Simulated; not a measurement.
# 2H-TiBr2 monolayer in a perpendicular field

What dipole does a perpendicular field induce in the 2H-TiBr2 monolayer, and does the gap follow? A positive field points along +c.

Calculated with an electronic-structure code; plane-wave DFT, PBE-D4, built-in PAW (set soft_1); PAW set soft_1, in the first sound run; inputs show where later runs differ.

## 1. The starting structure

The cell holds 3 atoms: 2 Br and 1 Ti. Its edges and angles: a = 3.614 Å, b = 3.614 Å, c = 38.152 Å, α = 90.0°, β = 90.0°, γ = 120.0°. Vacuum lies along c.

## 2. Relaxing the slab

The starting cell is a guess, so the in-plane lattice and the atoms are relaxed first, with the slab cut off from its images along the normal.

Contents of input.yaml:

```yaml
crystal:
  lattice:
    - [3.61416, 0.0, 0.0]
    - [-1.80708, 3.1299543733, 0.0]
    - [0.0, 0.0, 38.151647035]
  atoms:
    - { symbol: Br, position: [0.3333333333, 0.6666666667, 0.4534535556] }
    - { symbol: Ti, position: [0.0, 0.0, 0.5] }
    - { symbol: Br, position: [0.3333333333, 0.6666666667, 0.5465464444] }
  periodic: [true, true, false]
kpoints:
  mp_grid: { grid: [12, 12, 1] }
hamiltonian:
  xc: pbe
  dispersion: d4
  pseudopotentials: { kind: paw, paw: { folder: soft_1 } }
scf:
  occupations: { method: fermi_dirac, width: 0.05 }
  convergence: { dr2_threshold: 1.0e-09 }
relax:
  f_tol: 0.004
  max_steps: 90
  cell: {}
output:
  write_potential: true
  write_density: true
  volumetric_format: npy
```

Launch:

```sh
dft run input.yaml --threads 4 --pin off --max-ram 6144MiB --backend cpu --events-out ev --progress --plain --runs-dir out
```

Numbers of over 12 decimals in the logs are rounded to 6 here.

The program printed:

```text
Warning: relax.cell: scf.convergence.dr2_threshold = 1e-9 eV is looser than the 1.6335675269e-10 eV advised for a relaxation that steers and ends on the stress (1e-10 eV for each atom of the cell: 3, times the square of relax.cell.stress_2d_tol = 0.05 N/m over 13.6 Å (the atoms' height at the walk's start and 5 Å past either face), 3.690e-2 GPa, over a crystal's default 0.05). What an SCF threshold leaves in a stress goes as its square root, and in the free energy as the threshold itself, and one threshold admits the most on a small cell: [figures from the program's tests cut] Set scf.convergence.dr2_threshold to 1.6335675269e-10 eV or tighter. [rest of the remark cut]
Engine: dft, aarch64-unknown-linux-gnu
Pseudopotentials: kind: paw
Pseudopotential: Br, paw, valence charge 7, recommended cutoff 420 eV (normal), soft_1/Br.paw
Pseudopotential: Ti, paw, valence charge 12, recommended cutoff 420 eV (normal), soft_1/Ti.paw
Functional definition: PBE
  parameter kappa = 0.804
  parameter beta = 0.066725
  exchange = pbe_x(kappa = kappa, mu = beta*pi^2/3)
  correlation = pbe_c(beta = beta)
Crystal: 3 atoms, lattice volume = 431.577 Å³
Basis set: ecut = 420 eV, 8323 PW (Γ), exchange–correlation on 50×50×512 points (8 copies of the dense FFT grid, shifted against one another)
Bands: 17, of which v1, the nominal top of the filled ones, is band 13 counted from 1 (12 counted from 0)
Symmetry: 12 space group operations
Space group: P-6m2 (ITA 187), of the structure as read, at distance tolerance 7.6e-5 Å
k-points: 19 of 144 (time reversal used)
Non-local potential: Br, projectors of the file, l = 0: 2, l = 1: 2, l = 2: 2
Non-local potential: Ti, projectors of the file, l = 0: 3, l = 1: 2, l = 2: 3, l = 3: 1
PAW form: soft (Blöchl's): semilocal exchange-correlation on the pseudo side does not see the compensation charge
PAW one-centre angular grid: Br, 110 points (default); XC on 64 Gauss nodes
PAW one-centre angular grid: Ti, 590 points (default); XC on 64 Gauss nodes
Initial density: superposition of atomic densities (neutral atoms: chi_scale 0, normalization atom)
Initial wavefunctions: pseudopotential atomic-orbital guess
Functional: x = pbe(κ = 0.804, μ = 0.219515), c = pbe(β = 0.066725)
iter 1 solved again at ethr=2.83e-3 eV; its pass at ethr=3.10e-3 eV (dr2=7.36e-1 eV) is discarded
SCF iter   1: F=—  HF=-8069.967369 eV  |F-HF|=—  |Δ(HF+E_count)|=         —  Δρ=1.00e-2  dr2=7.41e-1  ethr=2.83e-3  ⟨swp⟩=1.0  Hψ=3033  notcnv=0
preconditioner: auto → Resta (q_TF=auto, 1.708 Å⁻¹)  ε∞=2.0  [insulator: Δε(μ)=0.766 eV  Ē_g=7.764 eV  σ=0.050 eV  W_gap=1.00  n_scr=20 (ndim 8)  ℏωp=7.6 eV  f_vac=0.796  D(μ)=0.00/eV (n_scr^D=0)  ε∞_Penn≈2.0  vacuum switching on, ρ_ref=4.4e-3 e/Å³]
SCF iter   2: F=—  HF=-8069.820522 eV  |F-HF|=—  |Δ(HF+E_count)|=   1.47e-1  Δρ=5.81e-3  dr2=1.16e-1  ethr=2.83e-3  ⟨swp⟩=2.0  Hψ=532  notcnv=0
SCF iter   3: F=—  HF=-8069.826350 eV  |F-HF|=—  |Δ(HF+E_count)|=   5.83e-3  Δρ=3.92e-3  dr2=1.13e-1  ethr=4.47e-4  ⟨swp⟩=4.0  Hψ=962  notcnv=0
SCF iter   4: F=—  HF=-8069.811688 eV  |F-HF|=—  |Δ(HF+E_count)|=   1.47e-2  Δρ=1.66e-3  dr2=1.22e-2  ethr=4.35e-4  ⟨swp⟩=2.3  Hψ=549  notcnv=0
SCF iter   5: F=—  HF=-8069.811171 eV  |F-HF|=—  |Δ(HF+E_count)|=   5.17e-4  Δρ=3.30e-4  dr2=3.79e-4  ethr=4.70e-5  ⟨swp⟩=2.4  Hψ=685  notcnv=0
SCF iter   6: F=—  HF=-8069.811298 eV  |F-HF|=—  |Δ(HF+E_count)|=   1.28e-4  Δρ=7.30e-5  dr2=1.51e-5  ethr=1.46e-6  ⟨swp⟩=3.2  Hψ=643  notcnv=0
SCF iter   7: F=—  HF=-8069.811332 eV  |F-HF|=—  |Δ(HF+E_count)|=   3.43e-5  Δρ=1.23e-5  dr2=4.54e-7  ethr=5.81e-8  ⟨swp⟩=2.8  Hψ=634  notcnv=0
SCF iter   8: F=—  HF=-8069.811412 eV  |F-HF|=—  |Δ(HF+E_count)|=   7.96e-5  Δρ=2.33e-6  dr2=1.35e-8  ethr=1.75e-9  ⟨swp⟩=3.1  Hψ=660  notcnv=0
SCF iter   9: F=-8069.811412 eV  HF=-8069.811412 eV  |F-HF|=4.50e-10  |Δ(HF+E_count)|=   5.49e-9  Δρ=5.20e-7  dr2=7.61e-10  ethr=3.85e-12  ⟨swp⟩=9.8  Hψ=2849  notcnv=0
SCF 1 converged in 9 iterations: F = -8069.811412 eV  dr2 = 7.61e-10
  greatest PAW one-centre occupation: 0.999 electrons in one spin orbital (limit 2), on the Ti atom at site 1 (counted from 0), in its partial waves of l = 0
relax step   1: F+E_penalty+E_count = -8069.81141207 eV  Δ(F+E_penalty+E_count) = +0.000e0 eV  max|allowed force component| = 9.704e-1 eV/Å  Δτ_max = 0.0000 Å  P = -4.806 N/m  Ω = 431.577 Å³  fix = [c, alpha, beta]  reactions: c -0.000 N/m  (9 SCF iters, accepted)
Crystal: 3 atoms, lattice volume = 417.366 Å³
Basis set: ecut = 420 eV, 8041 PW (Γ), exchange–correlation on 50×50×512 points (8 copies of the dense FFT grid, shifted against one another)
Initial density: handed on by an earlier stage of this run
Initial wavefunctions: those handed on with the density
iter 1 solved again at ethr=1.64e-3 eV; its pass at ethr=3.10e-3 eV (dr2=4.26e-1 eV) is discarded
SCF iter   1: F=—  HF=-8070.036697 eV  |F-HF|=—  |Δ(HF+E_count)|=         —  Δρ=6.44e-3  dr2=4.30e-1  ethr=1.64e-3  ⟨swp⟩=1.5  Hψ=2926  notcnv=0
preconditioner: auto → Resta (q_TF=auto, 1.718 Å⁻¹)  ε∞=1.9  [insulator: Δε(μ)=0.578 eV  Ē_g=8.198 eV  σ=0.050 eV  W_gap=0.99  n_scr=20 (ndim 8)  ℏωp=7.7 eV  f_vac=0.811  D(μ)=0.00/eV (n_scr^D=0)  ε∞_Penn≈1.9  vacuum switching on, ρ_ref=4.9e-3 e/Å³]
SCF iter   2: F=—  HF=-8070.030253 eV  |F-HF|=—  |Δ(HF+E_count)|=   6.44e-3  Δρ=6.64e-3  dr2=3.39e-1  ethr=1.64e-3  ⟨swp⟩=3.2  Hψ=691  notcnv=0
SCF iter   3: F=—  HF=-8069.963835 eV  |F-HF|=—  |Δ(HF+E_count)|=   6.64e-2  Δρ=1.41e-3  dr2=6.08e-3  ethr=1.31e-3  ⟨swp⟩=2.6  Hψ=639  notcnv=0
SCF iter   4: F=—  HF=-8069.965264 eV  |F-HF|=—  |Δ(HF+E_count)|=   1.43e-3  Δρ=8.62e-4  dr2=5.64e-3  ethr=2.34e-5  ⟨swp⟩=3.0  Hψ=728  notcnv=0
SCF iter   5: F=—  HF=-8069.964297 eV  |F-HF|=—  |Δ(HF+E_count)|=   9.67e-4  Δρ=1.92e-4  dr2=1.19e-4  ethr=2.17e-5  ⟨swp⟩=2.7  Hψ=570  notcnv=0
SCF iter   6: F=—  HF=-8069.964297 eV  |F-HF|=—  |Δ(HF+E_count)|=   6.84e-7  Δρ=1.21e-4  dr2=6.57e-5  ethr=4.58e-7  ⟨swp⟩=3.2  Hψ=690  notcnv=0
SCF iter   7: F=—  HF=-8069.964341 eV  |F-HF|=—  |Δ(HF+E_count)|=   4.38e-5  Δρ=5.06e-5  dr2=1.10e-5  ethr=2.53e-7  ⟨swp⟩=2.1  Hψ=361  notcnv=0
SCF iter   8: F=—  HF=-8069.964338 eV  |F-HF|=—  |Δ(HF+E_count)|=   3.65e-6  Δρ=6.68e-6  dr2=2.79e-7  ethr=4.22e-8  ⟨swp⟩=2.7  Hψ=581  notcnv=0
SCF iter   9: F=—  HF=-8069.964429 eV  |F-HF|=—  |Δ(HF+E_count)|=   9.10e-5  Δρ=1.07e-6  dr2=6.90e-9  ethr=1.07e-9  ⟨swp⟩=3.1  Hψ=596  notcnv=0
SCF iter  10: F=-8069.964429 eV  HF=-8069.964429 eV  |F-HF|=3.17e-10  |Δ(HF+E_count)|=   1.94e-9  Δρ=5.24e-7  dr2=9.88e-10  ethr=3.85e-12  ⟨swp⟩=12.0  Hψ=2626  notcnv=0
SCF 2 converged in 10 iterations: F = -8069.964429 eV  dr2 = 9.88e-10
relax step   2: F+E_penalty+E_count = -8069.96442866 eV  Δ(F+E_penalty+E_count) = -1.530e-1 eV  max|allowed force component| = 8.006e-1 eV/Å  Δτ_max = 0.1935 Å  P = -1.785 N/m  Ω = 417.366 Å³  energy of the carried Pulay correction = +1.661e-4 eV  fix = [c, alpha, beta]  reactions: c -0.000 N/m  (10 SCF iters, accepted)
Crystal: 3 atoms, lattice volume = 399.333 Å³
Basis set: ecut = 420 eV, 7789 PW (Γ), exchange–correlation on 50×50×512 points (8 copies of the dense FFT grid, shifted against one another)
iter 1 solved again at ethr=1.19e-4 eV; its pass at ethr=3.10e-3 eV (dr2=3.09e-2 eV) is discarded
SCF iter   1: F=—  HF=-8070.086410 eV  |F-HF|=—  |Δ(HF+E_count)|=         —  Δρ=2.55e-3  dr2=3.20e-2  ethr=1.19e-4  ⟨swp⟩=2.6  Hψ=2890  notcnv=0
preconditioner: auto → Resta (q_TF=auto, 1.730 Å⁻¹)  ε∞=1.9  [insulator: Δε(μ)=0.860 eV  Ē_g=8.501 eV  σ=0.050 eV  W_gap=1.00  n_scr=20 (ndim 8)  ℏωp=7.9 eV  f_vac=0.803  D(μ)=0.00/eV (n_scr^D=0)  ε∞_Penn≈1.9  vacuum switching on, ρ_ref=5.2e-3 e/Å³]
SCF iter   2: F=—  HF=-8070.083823 eV  |F-HF|=—  |Δ(HF+E_count)|=   2.59e-3  Δρ=1.77e-3  dr2=2.28e-2  ethr=1.19e-4  ⟨swp⟩=2.7  Hψ=686  notcnv=0
SCF iter   3: F=—  HF=-8070.080322 eV  |F-HF|=—  |Δ(HF+E_count)|=   3.50e-3  Δρ=7.95e-4  dr2=2.88e-3  ethr=8.77e-5  ⟨swp⟩=2.9  Hψ=755  notcnv=0
SCF iter   4: F=—  HF=-8070.079921 eV  |F-HF|=—  |Δ(HF+E_count)|=   4.01e-4  Δρ=2.60e-4  dr2=2.49e-4  ethr=1.11e-5  ⟨swp⟩=2.1  Hψ=474  notcnv=0
SCF iter   5: F=—  HF=-8070.079914 eV  |F-HF|=—  |Δ(HF+E_count)|=   7.72e-6  Δρ=5.11e-5  dr2=8.19e-6  ethr=9.56e-7  ⟨swp⟩=3.0  Hψ=583  notcnv=0
SCF iter   6: F=—  HF=-8070.079959 eV  |F-HF|=—  |Δ(HF+E_count)|=   4.58e-5  Δρ=2.12e-5  dr2=3.10e-6  ethr=3.15e-8  ⟨swp⟩=3.1  Hψ=650  notcnv=0
SCF iter   7: F=—  HF=-8070.079953 eV  |F-HF|=—  |Δ(HF+E_count)|=   6.14e-6  Δρ=7.67e-6  dr2=3.76e-7  ethr=1.19e-8  ⟨swp⟩=2.3  Hψ=508  notcnv=0
SCF iter   8: F=—  HF=-8070.080042 eV  |F-HF|=—  |Δ(HF+E_count)|=   8.90e-5  Δρ=8.48e-7  dr2=2.82e-9  ethr=1.45e-9  ⟨swp⟩=2.8  Hψ=611  notcnv=0
SCF iter   9: F=-8070.080042 eV  HF=-8070.080042 eV  |F-HF|=4.27e-10  |Δ(HF+E_count)|=  7.60e-10  Δρ=2.13e-7  dr2=1.38e-10  ethr=3.85e-12  ⟨swp⟩=12.2  Hψ=2681  notcnv=0
SCF 3 converged in 9 iterations: F = -8070.080042 eV  dr2 = 1.38e-10
relax step   3: F+E_penalty+E_count = -8070.08004239 eV  Δ(F+E_penalty+E_count) = -1.156e-1 eV  max|allowed force component| = 5.828e-2 eV/Å  Δτ_max = 0.1020 Å  P = -1.146 N/m  Ω = 399.333 Å³  energy of the carried Pulay correction = +3.850e-4 eV  fix = [c, alpha, beta]  reactions: c -0.000 N/m  (9 SCF iters, accepted)
[...]
relax step   4: F+E_penalty+E_count = -8070.08903977 eV  Δ(F+E_penalty+E_count) = -8.997e-3 eV  max|allowed force component| = 1.772e-3 eV/Å  Δτ_max = 0.0059 Å  P = +0.076 N/m  Ω = 389.079 Å³  energy of the carried Pulay correction = +5.138e-4 eV  fix = [c, alpha, beta]  reactions: c +0.000 N/m  (8 SCF iters, accepted)
[...]
relax step   5: F+E_penalty+E_count = -8070.08907330 eV  Δ(F+E_penalty+E_count) = -3.353e-5 eV  max|allowed force component| = 8.947e-4 eV/Å  Δτ_max = 0.0009 Å  P = -0.004 N/m  Ω = 389.764 Å³  energy of the carried Pulay correction = +5.051e-4 eV  fix = [c, alpha, beta]  reactions: c -0.000 N/m  (6 SCF iters, accepted)
Basis set: ecut = 420 eV, 7543 PW (Γ), exchange–correlation on 48×48×512 points (8 copies of the dense FFT grid, shifted against one another)
Initial wavefunctions: pseudopotential atomic-orbital guess (no wavefunctions were taken with the density)
iter 1 solved again at ethr=2.05e-7 eV; its pass at ethr=3.10e-3 eV (dr2=5.33e-5 eV) is discarded
SCF iter   1: F=—  HF=-8070.088221 eV  |F-HF|=—  |Δ(HF+E_count)|=         —  Δρ=3.12e-5  dr2=4.62e-7  ethr=2.05e-7  ⟨swp⟩=6.0  Hψ=4262  notcnv=0
preconditioner: auto → Resta (q_TF=auto, 1.737 Å⁻¹)  ε∞=1.9  [insulator: Δε(μ)=0.824 eV  Ē_g=8.498 eV  σ=0.050 eV  W_gap=1.00  n_scr=20 (ndim 8)  ℏωp=8.0 eV  f_vac=0.803  D(μ)=0.00/eV (n_scr^D=0)  ε∞_Penn≈1.9  vacuum switching on, ρ_ref=5.2e-3 e/Å³]
SCF iter   2: F=—  HF=-8070.088276 eV  |F-HF|=—  |Δ(HF+E_count)|=   5.48e-5  Δρ=1.64e-5  dr2=1.95e-7  ethr=1.78e-9  ⟨swp⟩=3.2  Hψ=758  notcnv=0
SCF iter   3: F=—  HF=-8070.088277 eV  |F-HF|=—  |Δ(HF+E_count)|=   7.40e-7  Δρ=7.73e-6  dr2=3.42e-7  ethr=7.50e-10  ⟨swp⟩=3.2  Hψ=702  notcnv=0
SCF iter   4: F=—  HF=-8070.088277 eV  |F-HF|=—  |Δ(HF+E_count)|=   6.11e-8  Δρ=1.94e-6  dr2=2.39e-8  ethr=7.50e-10  ⟨swp⟩=2.2  Hψ=558  notcnv=0
SCF iter   5: F=-8070.088277 eV  HF=-8070.088277 eV  |F-HF|=1.73e-9  |Δ(HF+E_count)|=  1.26e-10  Δρ=6.21e-7  dr2=6.30e-10  ethr=3.85e-12  ⟨swp⟩=12.2  Hψ=2992  notcnv=0
SCF 6 converged in 5 iterations: F = -8070.088277 eV  dr2 = 6.30e-10
relax step   6: F+E_penalty+E_count = -8070.08827659 eV  Δ(F+E_penalty+E_count) = +7.967e-4 eV  max|allowed force component| = 3.805e-4 eV/Å  Δτ_max = 0.0000 Å  P = +0.003 N/m  Ω = 389.764 Å³  fix = [c, alpha, beta]  reactions: c +0.000 N/m  stress off target by 2.77e-3 N/m on what of the cell is left free  SCF on the basis re-selected at this cell (its energy is not comparable with the rows above)  (5 SCF iters)
basis re-selected at this cell: Δ(F+E_penalty+E_count) = +7.967e-4 eV, ΔP = +0.007 N/m vs the last step (what re-selecting the basis moved, of the pressure what is left beyond the Pulay correction that the steps carried, after the strain that the cell walked since its last selection, with what the two solves' SCF thresholds leave and, on support functions, any second-order correction that the steps lacked; it is no measure of the basis error at this ecutwfc). The dense FFT grid was sized anew with the basis: this SCF ran on 24×24×256 points, the steps before it on 25×25×256, so part of this shift can come from that change (see relax.cell in the input reference). [rest of the remark cut]
SCF converged after 5 iterations
Free energy (F): -8070.088277 eV
Harris-Foulkes:  -8070.088277 eV  (|F-HF|=1.73e-9)
Internal energy: -8070.088247 eV  (E = F + TS)
E sigma→0 (E₀):  -8070.088262 eV
Entropy (-TS):   -0.000029 eV (-0.010 meV/atom)
Fermi energy:    -3.502885 eV
--- Per-component energies (eV) ---
  E_band       = -545.287018
  E_kinetic    = 545.160767
  E_local      = -49249.716299  (includes V_loc(G=0)·N_el)
  E_nonlocal   = 165.087772
  E_hartree    = 24270.755501
  E_xc         = -510.394127
  E_vxc        = -363.941262  (∫ρ·V_xc dr)
  E_paw        = -5669.484117  (= ΣΔE_a)
  E_vpaw       = -183.389917  (= ΣTr[D̂ρ^β])
  E_aug_tail   = -0.000083  (compensation charges beyond the density's cutoff)
  E_ewald      = 22379.153626
  E_disp       = -0.651287  (pairwise vdW)
  E_smearing   = -0.000029  (= −TS)
  E_closure    = 0.000000  (closes the sum)
  Σ components = -8070.088277   (vs F -8070.088277, Δ=0.00e0)
--- Forces (eV/Å), atoms counted from 1 ---
  atom   1  Br     0.00000000     0.00000000     0.00038052
  atom   2  Ti     0.00000000    -0.00000000     0.00000000
  atom   3  Br     0.00000000     0.00000000    -0.00038052
  max |Σ_I F_I| component: 1.11e-16 eV/Å
--- 2D stress c σ (N/m, compression-positive) ---
        0.002770       0.000000       0.000000
        0.000000       0.002770       0.000000
        0.000000       0.000000       0.000000
  P = ½ c Tr σ = 0.0028 N/m
--- Band table (eV; the first three rows and the last of 19) ---
  k-point 0: bands = [... 9 lower, -7.2342, -6.8176, -6.8176, -4.1306, -2.8467, -2.8467, -2.7054, -2.7054]
  k-point 1: bands = [... 9 lower, -7.2494, -7.0878, -6.9244, -4.1438, -2.9268, -2.8480, -2.7462, -2.6171]
  k-point 2: bands = [... 9 lower, -7.6980, -7.2957, -7.1893, -4.2367, -2.9988, -2.8253, -2.7319, -2.4097]
  k-point 18: bands = [... 9 lower, -9.3227, -9.1923, -7.9045, -3.8552, -2.8262, -2.3202, -2.0504, -1.6435]
  the weakly bound empty levels are not read free of the cell's end (no_gap_told)
--- Relaxed structure (5 steps of the walk, 5 accepted, 1 SCFs on fresh bases) ---
  F+E_penalty+E_count = -8070.08827659 eV   max|allowed force component| = 3.805e-4 eV/Å   (the final SCF, on the basis selected at the relaxed cell)
  cell:  # Å, volume = 389.7640 Å³
    - [3.434622, 0.0, 0]
    - [-1.717311, 2.974470, 0]
    - [0, 0, 38.151647035]
  atoms:
    - { symbol: Br, position: [0.333333, 0.666667, 0.455723] }
    - { symbol: Ti, position: [0, -2.878355989888596e-17, 0.5] }
    - { symbol: Br, position: [0.333333, 0.666667, 0.544277] }
```

Wall time 37 s (4 threads of Arm Neoverse N1, shared host); peak memory 0.67 GiB; 2.4 min of CPU time.

Relaxation path:

| step | energy less that of the first step (eV) | largest force component (eV/Å) | volume (Å³) |
| --- | --- | --- | --- |
| 1 | 0.0000 | 0.9704 | 431.58 |
| 2 | -0.1530 | 0.8006 | 417.37 |
| 3 | -0.2686 | 0.0583 | 399.33 |
| 4 | -0.2776 | 0.0018 | 389.08 |
| 5 | -0.2777 | 0.0009 | 389.76 |
| 6* | -0.2769 | 0.0004 | 389.76 |

Relaxation steps marked * repeat the geometry before them on a plane-wave basis chosen anew for their cell, so energy and pressure can jump there.

Forces are held to the 12 operations that the run works with; a distortion that breaks them can't arise in this run.

| cell as run | before | after | change |
| --- | --- | --- | --- |
| a (Å) | 3.614 | 3.435 | -5.0 % |
| b (Å) | 3.614 | 3.435 | -5.0 % |

The atoms that moved most (Å, along periodic axes as changes of fractional coordinates times the final cell, across vacuum about the mean position):

| atom | dx | dy | dz | length |
| --- | --- | --- | --- | --- |
| Br3 | 0.000 | 0.000 | -0.087 | 0.087 |
| Br1 | 0.000 | 0.000 | 0.087 | 0.087 |

Final coordinates:

```xyz
3
Lattice="3.4346 0.0000 0.0000 -1.7173 2.9745 0.0000 0.0000 0.0000 38.1516" Properties=species:S:1:pos:R:3
Br    0.0000    1.9830   17.3866
Ti    0.0000    0.0000   19.0758
Br    0.0000    1.9830   20.7651
```

The lattice constant a goes from 3.614 to 3.435 Å.

[end of part 1 of 4]

[Logs are printed without paths, hosts, clocks, repeated set-up lines and the standing remarks that a program may print on its own settings, such as how far it seeks lower states.]

[Hosts, paths, dates, database ids (printed as entryN), source tags and the programs' standing remarks are cut or masked in the printed files.]

[Maps of the electrostatic potential energy from the program leave out the sawtooth potential of an applied field or a dipole correction, so their vacuum need not be flat; planar profiles and work functions include it.]
